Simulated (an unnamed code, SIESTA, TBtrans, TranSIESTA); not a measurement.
## two Ag(100) faces with their outer planes 3.3 Å apart: electron transport

Aim: how much does the transmission of two Ag(100) faces with their outer planes 3.3 Å apart hang on the level of theory? The current runs along the third cell vector; the first and last atoms are layers of the leads.

Program: SIESTA 5.4.2, TranSIESTA 5.4.2, TBtrans 5.4.2 and the unnamed code. Level of theory: PBE, numerical atomic orbitals (DZP), PseudoDojo norm-conserving files converted to PSML; other levels are named step by step, in the first sound run; inputs show where later runs differ. Results are calculated unless marked as measured.

Most raw output is cut from this account.

## Step 1: Starting point

The cell holds 12 atoms: 12 Ag. Its edges and angles: a = 2.934 Å, b = 2.934 Å, c = 26.125 Å, α = 90.0°, β = 90.0°, γ = 90.0°. Regions: left electrode layer, 4 atoms (4 Ag); scattering region, 4 atoms (4 Ag); right electrode layer, 4 atoms (4 Ag). The structure's axis is c.

As a file:

```
Ag
1.0
     2.93449    0.00000    0.00000
     0.00000    2.93449    0.00000
     0.00000    0.00000   26.12500
Ag
12
Cartesian
  0.0000 0.0000 1.0375
  1.4672 1.4672 3.1125
  0.0000 0.0000 5.1875
  1.4672 1.4672 7.2625
  0.0000 0.0000 9.3375
  1.4672 1.4672 11.4125
  0.0000 0.0000 14.7125
  1.4672 1.4672 16.7875
  0.0000 0.0000 18.8625
  1.4672 1.4672 20.9375
  0.0000 0.0000 23.0125
  1.4672 1.4672 25.0875
```

## Step 2: The electrode

The half-infinite leads enter through self-energies, which come from the Hamiltonian of one bulk principal layer. This run also gives the lead's Fermi level, to which the junction is matched.

Input file ELEC.fdf:

```
SystemLabel ELEC
NumberOfAtoms 4
NumberOfSpecies 1
%block ChemicalSpeciesLabel
  1 47 Ag
%endblock ChemicalSpeciesLabel
LatticeConstant 1.0 Ang
%block LatticeVectors
  2.934493 0.000000 0.000000
  0.000000 2.934493 0.000000
  0.000000 0.000000 8.300000
%endblock LatticeVectors
AtomicCoordinatesFormat Ang
%block AtomicCoordinatesAndAtomicSpecies
  0.000000 0.000000 1.037500 1
  1.467247 1.467247 3.112500 1
  0.000000 0.000000 5.187500 1
  1.467247 1.467247 7.262500 1
%endblock AtomicCoordinatesAndAtomicSpecies
XC.Functional GGA
XC.Authors PBE
PAO.BasisSize DZP
PAO.EnergyShift 0.01 Ry
PAO.SplitNorm 0.15
Mesh.Cutoff 300 Ry
ElectronicTemperature 300 K
Spin non-polarized
MaxSCFIterations 200
SCF.MustConverge true
SCF.DM.Tolerance 0.0001
SCF.H.Tolerance 0.001 eV
SCF.Mixer.Method Pulay
SCF.Mixer.Weight 0.05
SCF.Mixer.History 10
WriteMullikenPop 1
%block kgrid.MonkhorstPack
  10 0 0 0.0
  0 10 0 0.0
  0 0 12 0.0
%endblock kgrid.MonkhorstPack
Diag.ParallelOverK true
TS.HS.Save true
TS.DE.Save true
```

Launch:

```bash
> OMP_NUM_THREADS=1 mpirun -n 4 siesta ELEC.fdf > dzp.lead.out
```

The job ended (4 MPI ranks of Arm Neoverse V2, shared host).

Numbers from this step:

```yaml
free_energy: -16868.5318 eV
fermi_energy: -2.115 eV
orbitals: 76
largest_coupling_past_the_next_principal_layer: 0 eV
```

SIESTA lists orbital radii in bohr. The longest on the lead's atoms, 6.90 bohr, is 3.65 Å, so two such orbitals overlap up to 7.30 Å; the nearest atoms of layers two apart are 10.58 Å apart. The projectors of the pseudopotentials let the Hamiltonian reach a little farther than the overlap.

The open system couples each principal layer to its neighbours alone. The stored Hamiltonian has no element past the next layer.

## Step 3: The junction at zero bias, case PBE, DZP

This step: PBE, numerical atomic orbitals (DZP), PseudoDojo norm-conserving files converted to PSML; open system by non-equilibrium Green functions (TranSIESTA 5.4.2).

Now the junction itself. A periodic cycle gives a start, then the density is found from Green functions with open boundaries, summed on a complex contour that starts below the deepest valence shell.

Input file DEV.fdf:

```
SystemLabel DEV
NumberOfAtoms 12
NumberOfSpecies 1
%block ChemicalSpeciesLabel
  1 47 Ag
%endblock ChemicalSpeciesLabel
LatticeConstant 1.0 Ang
%block LatticeVectors
  2.934493 0.000000 0.000000
  0.000000 2.934493 0.000000
  0.000000 0.000000 26.125000
%endblock LatticeVectors
AtomicCoordinatesFormat Ang
%block AtomicCoordinatesAndAtomicSpecies
  0.000000 0.000000 1.037500 1
  1.467247 1.467247 3.112500 1
  0.000000 0.000000 5.187500 1
  1.467247 1.467247 7.262500 1
  0.000000 0.000000 9.337500 1
  1.467247 1.467247 11.412500 1
  0.000000 0.000000 14.712500 1
  1.467247 1.467247 16.787500 1
  0.000000 0.000000 18.862500 1
  1.467247 1.467247 20.937500 1
  0.000000 0.000000 23.012500 1
  1.467247 1.467247 25.087500 1
%endblock AtomicCoordinatesAndAtomicSpecies
XC.Functional GGA
XC.Authors PBE
PAO.BasisSize DZP
PAO.EnergyShift 0.01 Ry
PAO.SplitNorm 0.15
Mesh.Cutoff 300 Ry
ElectronicTemperature 300 K
Spin non-polarized
MaxSCFIterations 200
SCF.MustConverge true
SCF.DM.Tolerance 0.002
SCF.H.Tolerance 0.03 eV
TS.SCF.DM.Tolerance 0.0001
TS.SCF.H.Tolerance 2.205e-04 Ry
SCF.Mixer.Method Pulay
SCF.Mixer.Weight 0.05
SCF.Mixer.History 10
WriteMullikenPop 1
%block kgrid.MonkhorstPack
  10 0 0 0.0
  0 10 0 0.0
  0 0 2 0.0
%endblock kgrid.MonkhorstPack
%block TS.Elecs
  Left
  Right
%endblock TS.Elecs
%block TS.Elec.Left
  HS ELEC.TSHS
  DM-init bulk
  chemical-potential Left
  semi-inf-direction -A3
  electrode-position 1
  bulk true
  Eta 0.0001 eV
  Out-of-core true
  tbt.Out-of-core false
%endblock TS.Elec.Left
%block TS.Elec.Right
  HS ELEC.TSHS
  DM-init bulk
  chemical-potential Right
  semi-inf-direction +A3
  electrode-position end -1
  bulk true
  Eta 0.0001 eV
  Out-of-core true
  tbt.Out-of-core false
%endblock TS.Elec.Right
%block TS.ChemPots
  Left
  Right
%endblock TS.ChemPots
%block TS.ChemPot.Left
  mu V/2
  contour.eq
    begin
      C-Left
      T-Left
    end
%endblock TS.ChemPot.Left
%block TS.Contour.C-Left
  part circle
  from -110.0 eV + V/2 to -10 kT + V/2
  points 40
  method g-legendre
%endblock TS.Contour.C-Left
%block TS.Contour.T-Left
  part tail
  from prev to inf
  points 10
  method g-fermi
%endblock TS.Contour.T-Left
%block TS.ChemPot.Right
  mu -V/2
  contour.eq
    begin
      C-Right
      T-Right
    end
%endblock TS.ChemPot.Right
%block TS.Contour.C-Right
  part circle
  from -110.0 eV - V/2 to -10 kT - V/2
  points 40
  method g-legendre
%endblock TS.Contour.C-Right
%block TS.Contour.T-Right
  part tail
  from prev to inf
  points 10
  method g-fermi
%endblock TS.Contour.T-Right
TS.Elecs.Neglect.Principal true
TS.Contours.Eq.Pole 2.5 eV
%block TS.Contours.nEq
  neq
%endblock TS.Contours.nEq
%block TS.Contour.nEq.neq
  part line
  from -|V|/2 - 5 kT to |V|/2 + 5 kT
  delta 0.02 eV
  method mid-rule
%endblock TS.Contour.nEq.neq
Diag.ParallelOverK true
SaveElectrostaticPotential true
DM.UseSaveDM true
SolutionMethod transiesta
TS.Voltage 0 eV
TS.SCF.dQ.Converge false
TS.Contours.nEq.Eta 0.005 eV
```

Launch:

```bash
> OMP_NUM_THREADS=1 mpirun -n 4 siesta DEV.fdf > dzp.scf0.out
```

Numbers from this step:

```yaml
orbitals: 228
excess_charge_of_the_open_region: 5.29e-4 e
```

The open region is not held to a fixed charge; it ends 5.3e-4 electron over neutrality, which is small.

## Step 4: T(E) at 0 V, case PBE, DZP

This step: PBE, numerical atomic orbitals (DZP), PseudoDojo norm-conserving files converted to PSML; open system by non-equilibrium Green functions (TBtrans 5.4.2).

T(E) comes from the Green function of the saved Hamiltonian with both leads attached, energy by energy.

Input file TBT.fdf:

```
TS.Voltage 0 eV
%block TBT.k
  18 0 0 0.0
  0 18 0 0.0
  0 0 1 0.0
%endblock TBT.k
%block TBT.Contour.line
  from -1.02 eV to 1.02 eV
  delta 0.04 eV
  method mid-rule
%endblock TBT.Contour.line
TBT.T.Bulk true
TBT.DOS.Gf true
TBT.T.Eig 0
TBT.Elecs.Eta 0.0001 eV
%include DEV.fdf
```

Launch:

```bash
> OMP_NUM_THREADS=1 mpirun -n 4 tbtrans TBT.fdf > dzp.tbt0.out
```

Numbers from this step:

| Item | Value |
| --- | --- |
| transmission at the Fermi level | 0.5459 |
| open channels of the lead | 0.9041 |
| conductance | 0.5459 G₀ |
| conductance per area | 4.91e14 S/m² |
| thermopower | -1.614 μV/K |

One spin. Table of transmission by energy, zero at the Fermi level:

```tsv
energy (eV)	transmission
-1.000	0.424
-0.920	0.434
-0.880	0.439
-0.800	0.449
-0.720	0.459
-0.640	0.469
-0.600	0.473
-0.520	0.483
-0.440	0.493
-0.360	0.502
-0.320	0.507
-0.240	0.517
-0.160	0.527
-0.120	0.531
-0.040	0.541
0.000	0.546
0.040	0.551
0.120	0.560
0.160	0.565
0.240	0.575
0.320	0.584
0.360	0.588
0.440	0.597
0.520	0.606
0.600	0.613
0.640	0.613
0.720	0.616
0.800	0.609
0.880	0.618
0.920	0.622
1.000	0.629
```

At the mean Fermi level; k in fractions of b1, b2. Transmission by k, the first 40 of 164 rows:

```tsv
k1	k2	weight	t
-0.4444	0	0.006173	0.6012
-0.3889	0	0.006173	0.6853
-0.3333	0	0.006173	0.7445
-0.2778	0	0.006173	0.8105
-0.2222	0	0.006173	0.8786
-0.1667	0	0.006173	0.9393
-0.1111	0	0.006173	0.9815
-0.05556	0	0.006173	0.9984
0	0	0.003086	1
0.5	0	0.003086	2.34e-8
-0.4444	0.05556	0.006173	0.5627
-0.3889	0.05556	0.006173	0.6673
-0.3333	0.05556	0.006173	0.7306
-0.2778	0.05556	0.006173	0.7977
-0.2222	0.05556	0.006173	0.8665
-0.1667	0.05556	0.006173	0.9284
-0.1111	0.05556	0.006173	0.9731
-0.05556	0.05556	0.006173	0.9942
0	0.05556	0.006173	0.9984
0.05556	0.05556	0.006173	0.9942
0.1111	0.05556	0.006173	0.9731
0.1667	0.05556	0.006173	0.9284
0.2222	0.05556	0.006173	0.8665
0.2778	0.05556	0.006173	0.7977
0.3333	0.05556	0.006173	0.7306
0.3889	0.05556	0.006173	0.6673
0.4444	0.05556	0.006173	0.5627
0.5	0.05556	0.006173	9.05e-9
-0.4444	0.1111	0.006173	0.4734
-0.3889	0.1111	0.006173	0.6162
-0.3333	0.1111	0.006173	0.6901
-0.2778	0.1111	0.006173	0.7601
-0.2222	0.1111	0.006173	0.8308
-0.1667	0.1111	0.006173	0.8953
-0.1111	0.1111	0.006173	0.9448
-0.05556	0.1111	0.006173	0.9731
0	0.1111	0.006173	0.9815
0.05556	0.1111	0.006173	0.9731
0.1111	0.1111	0.006173	0.9448
0.1667	0.1111	0.006173	0.8953
```

Mulliken DOS an atom, one spin over height of the atomic layer and energy from the Fermi level.

Ten even steps from '_' (0.092 states/eV) to '@' (0.153 states/eV), each cell a mean:
```
--%%%%--
::####::
..####..
==%%%%==
--%%%%--
..%%%%..
__####__
..%%%%..
..%%%%..
::%%%%::
..####..
::####::
--%%%%--
==@@@@==
**@@@@**
**@@@@**
==####==
__****__
__****__
__****__
..****..
..****..
```
Columns: height of the atomic layer (Å) from 9.34 to 16.8 (not evenly spaced); rows upwards: energy from the Fermi level (eV) from -1 to 1.

One spin. Table of open channels of the lead by energy, zero at the Fermi level:

energy (eV), open channels of the lead and a bar from the least value:
```
   -1.000       0.79 
   -0.920       0.79 
   -0.800       0.79 
   -0.720       0.82 ####
   -0.600       0.82 ####
   -0.520       0.87 ###########
   -0.440       0.87 ###########
   -0.320       0.89 ##############
   -0.240       0.90 ################
   -0.160       0.93 ###################
   -0.040       0.90 ################
    0.000       0.90 ################
    0.040       0.90 ################
    0.160       0.93 ###################
    0.240       0.93 ###################
    0.320       0.95 #######################
    0.440       0.95 #######################
    0.520       0.95 #######################
    0.600       0.97 #########################
    0.720       0.97 #########################
    0.800       0.97 #########################
    0.920       0.98 ##########################
    1.000       1.00 ##############################
```

One spin; device region. Table of density of states, device by energy, zero at the Fermi level; read off at these points:

```tsv
energy (eV)	density of states, device (states/eV)
-1.000	0.479
-0.960	0.476
-0.880	0.464
-0.840	0.458
-0.800	0.452
-0.720	0.443
-0.680	0.445
-0.640	0.443
-0.560	0.468
-0.520	0.516
-0.440	0.553
-0.400	0.568
-0.360	0.578
-0.280	0.536
-0.240	0.531
-0.200	0.530
-0.120	0.518
-0.080	0.494
-0.040	0.492
0.000	0.489
0.040	0.487
0.080	0.490
0.120	0.493
0.160	0.511
0.200	0.489
0.240	0.486
0.280	0.487
0.360	0.480
0.400	0.465
0.440	0.475
0.520	0.488
0.560	0.490
0.640	0.551
0.680	0.515
0.720	0.541
0.800	0.473
0.840	0.488
0.880	0.489
0.960	0.505
1.000	0.534
```

The conductance is 0.546 G0. By hand: With G0 = 2e²/h = 77.48 µS, G = 0.546 × 77.48 µS = 42.3 µS, a resistance of 23.6 kΩ a cell. Mott's formula S = −(π²k²T/3e) d ln T/dE has the factor 7.33 µV/K × eV at 300 K; T(−0.05 eV) = 0.5399 and T(+0.05 eV) = 0.5518 give a slope of 0.219 per eV and S ≈ -1.61 µV/K, against -1.61 from the full integral. Per area that is a resistance of 0.00204 Ω µm², or 0.811 fΩ m² once the contact resistance of the lead's 0.9070 channels (thermal mean) is taken off.

## Step 5: The same cell by plane waves

This step: PBE, plane waves with PAW; transmission by layers (unnamed code).

Plane waves have no basis tied to the atoms, so this run checks the orbital bases from outside. It uses PAW potentials and a periodic cell whose end atoms stand for the leads. Level: PBE, plane waves with PAW; transmission by layers.

Input file input.yaml:

```yaml
crystal:
  lattice:
    - [2.9344931419, 0.0, 0.0]
    - [0.0, 2.9344931419, 0.0]
    - [0.0, 0.0, 26.125]
  atoms:
    - { symbol: Ag, position: [0.0, 0.0, 0.0397129187] }
    - { symbol: Ag, position: [0.5, 0.5, 0.119138756] }
    - { symbol: Ag, position: [0.0, 0.0, 0.1985645933] }
    - { symbol: Ag, position: [0.5, 0.5, 0.2779904306] }
    - { symbol: Ag, position: [0.0, 0.0, 0.3574162679] }
    - { symbol: Ag, position: [0.5, 0.5, 0.4368421053] }
    - { symbol: Ag, position: [0.0, 0.0, 0.5631578947] }
    - { symbol: Ag, position: [0.5, 0.5, 0.6425837321] }
    - { symbol: Ag, position: [0.0, 0.0, 0.7220095694] }
    - { symbol: Ag, position: [0.5, 0.5, 0.8014354067] }
    - { symbol: Ag, position: [0.0, 0.0, 0.880861244] }
    - { symbol: Ag, position: [0.5, 0.5, 0.9602870813] }
kpoints:
  mp_grid: { grid: [10, 10, 1] }
hamiltonian:
  xc: pbe
scf:
  occupations: { method: fermi_dirac, width: 0.05 }
output:
  transmission: { leads: [[0, 2]], e_range: [-1.0, 1.0], de: 0.04, kmesh: [18, 18] }
  write_potential: true
  write_density: true
  volumetric_format: npy
```

Launch:

```bash
> dft run input.yaml --threads 4 --pin off --max-ram 8192MiB --backend cpu --events-out ev --progress --plain --runs-dir out
```

Wall time 63 s (4 threads); peak memory 1 GiB.

This step gave:

```
free energy                     : -91086.0365 eV
transmission at the Fermi level : 0.5728
```

One spin. Table of transmission by energy, zero at the Fermi level:

energy (eV), transmission and a bar from the least value:
```
   -1.000      0.449 
   -0.960      0.455 #
   -0.880      0.465 ##
   -0.840      0.470 ###
   -0.800      0.475 ####
   -0.720      0.485 #####
   -0.680      0.490 ######
   -0.640      0.495 #######
   -0.560      0.505 ########
   -0.520      0.510 #########
   -0.440      0.520 ###########
   -0.400      0.525 ###########
   -0.360      0.529 ############
   -0.280      0.539 ##############
   -0.240      0.544 ##############
   -0.200      0.549 ###############
   -0.120      0.558 #################
   -0.080      0.563 #################
   -0.040      0.559 #################
    0.000      0.573 ###################
    0.040      0.563 #################
    0.080      0.582 ####################
    0.120      0.587 #####################
    0.200      0.596 ######################
    0.240      0.601 #######################
    0.280      0.605 ########################
    0.360      0.613 #########################
    0.400      0.617 ##########################
    0.440      0.621 ##########################
    0.520      0.626 ###########################
    0.560      0.630 ############################
    0.640      0.632 ############################
    0.680      0.621 ##########################
    0.720      0.623 ###########################
    0.800      0.632 ############################
    0.840      0.636 #############################
    0.880      0.640 #############################
    0.960      0.645 ##############################
    1.000      0.630 ############################
```

One spin. The open channels of the lead by energy, zero at the Fermi level:

energy (eV), open channels of the lead and a bar from the least value:
```
   -1.000       0.79 
   -0.920       0.79 
   -0.880       0.79 
   -0.800       0.79 
   -0.720       0.82 ####
   -0.640       0.83 #####
   -0.600       0.84 #######
   -0.520       0.87 ###########
   -0.440       0.89 ##############
   -0.360       0.92 ##################
   -0.320       0.90 ################
   -0.240       0.93 ###################
   -0.160       0.93 ###################
   -0.120       0.90 ################
   -0.040       0.90 ################
    0.000       0.90 ################
    0.040       0.90 ################
    0.120       0.93 ###################
    0.160       0.93 ###################
    0.240       0.95 #######################
    0.320       0.95 #######################
    0.360       0.95 #######################
    0.440       0.95 #######################
    0.520       0.97 #########################
    0.600       0.97 #########################
    0.640       0.97 #########################
    0.720       0.97 #########################
    0.800       0.97 #########################
    0.880       0.98 ##########################
    0.920       1.00 ##############################
    1.000       0.95 #######################
```

The transmission at the Fermi level is 0.573.

At the Fermi level the transmission is 0.573.

## Step 6: The junction at zero bias, case energy shift 0.02 Ry

This step: PBE, numerical atomic orbitals (DZP), PseudoDojo norm-conserving files converted to PSML; open system by non-equilibrium Green functions (TranSIESTA 5.4.2).

Changed here: energy shift 0.02 Ry. The energy shift sets how far the orbitals reach: a smaller one gives longer tails, which matter for tunnelling. The electrode was run again at this level first.

Edit DEV.fdf of step 3 so:

```diff
@@ -30,3 +30,3 @@
 PAO.BasisSize DZP
-PAO.EnergyShift 0.01 Ry
+PAO.EnergyShift 0.02 Ry
 PAO.SplitNorm 0.15
```

Launch:

```bash
> OMP_NUM_THREADS=1 mpirun -n 4 siesta DEV.fdf > short.scf0.out
```

The open region is not held to a fixed charge; it ends 0.0012 electron over neutrality, which is small.

## Step 7: Transmission at zero bias, case energy shift 0.02 Ry

This step: PBE, numerical atomic orbitals (DZP), PseudoDojo norm-conserving files converted to PSML; open system by non-equilibrium Green functions (TBtrans 5.4.2).

TBT.fdf is that of step 4.

Launch:

```bash
> OMP_NUM_THREADS=1 mpirun -n 4 tbtrans TBT.fdf > short.tbt0.out
```

One spin. Transmission against energy, zero at the Fermi level:

```tsv
energy (eV)	transmission
-1.000	0.437
-0.960	0.442
-0.880	0.453
-0.840	0.458
-0.800	0.463
-0.720	0.473
-0.680	0.478
-0.640	0.484
-0.560	0.494
-0.520	0.499
-0.440	0.508
-0.400	0.513
-0.360	0.518
-0.280	0.527
-0.240	0.532
-0.200	0.537
-0.120	0.547
-0.080	0.552
-0.040	0.557
0.000	0.562
0.040	0.567
0.080	0.571
0.120	0.576
0.200	0.586
0.240	0.591
0.280	0.595
0.360	0.603
0.400	0.608
0.440	0.613
0.520	0.622
0.560	0.625
0.640	0.624
0.680	0.627
0.720	0.616
0.800	0.624
0.840	0.628
0.880	0.633
0.960	0.640
1.000	0.638
```

The conductance is 0.562 G0, 2.9 % over that of the case PBE, DZP. Per area that is a resistance of 0.00198 Ω µm², or 0.753 fΩ m² once the contact resistance of the lead's 0.9065 channels (thermal mean) is taken off.

## Step 8: Self-consistent junction, 0 V, case basis SZ

This step: PBE, numerical atomic orbitals (SZ), PseudoDojo norm-conserving files converted to PSML; open system by non-equilibrium Green functions (TranSIESTA 5.4.2).

Changed here: basis SZ. A smaller basis is cheaper as a rule and a larger one more complete; the conductance shows what that is worth. The electrode was run again at this level first.

Edit DEV.fdf of step 6 so:

```diff
@@ -29,4 +29,4 @@
 XC.Authors PBE
-PAO.BasisSize DZP
-PAO.EnergyShift 0.02 Ry
+PAO.BasisSize SZ
+PAO.EnergyShift 0.01 Ry
 PAO.SplitNorm 0.15
```

Launch:

```bash
> OMP_NUM_THREADS=1 mpirun -n 4 siesta DEV.fdf > sz.scf0.out
```

The open region is not held to a fixed charge; it ends 0.0054 electron over neutrality, which is small.

[end of part 1 of 2]

[Logs are printed without paths, hosts, clocks, repeated set-up lines and the standing remarks that a program may print on its own settings, such as how far it seeks lower states.]

[Hosts, paths, dates, database ids (printed as entryN), source tags and the programs' standing remarks are cut or masked in the printed files.]
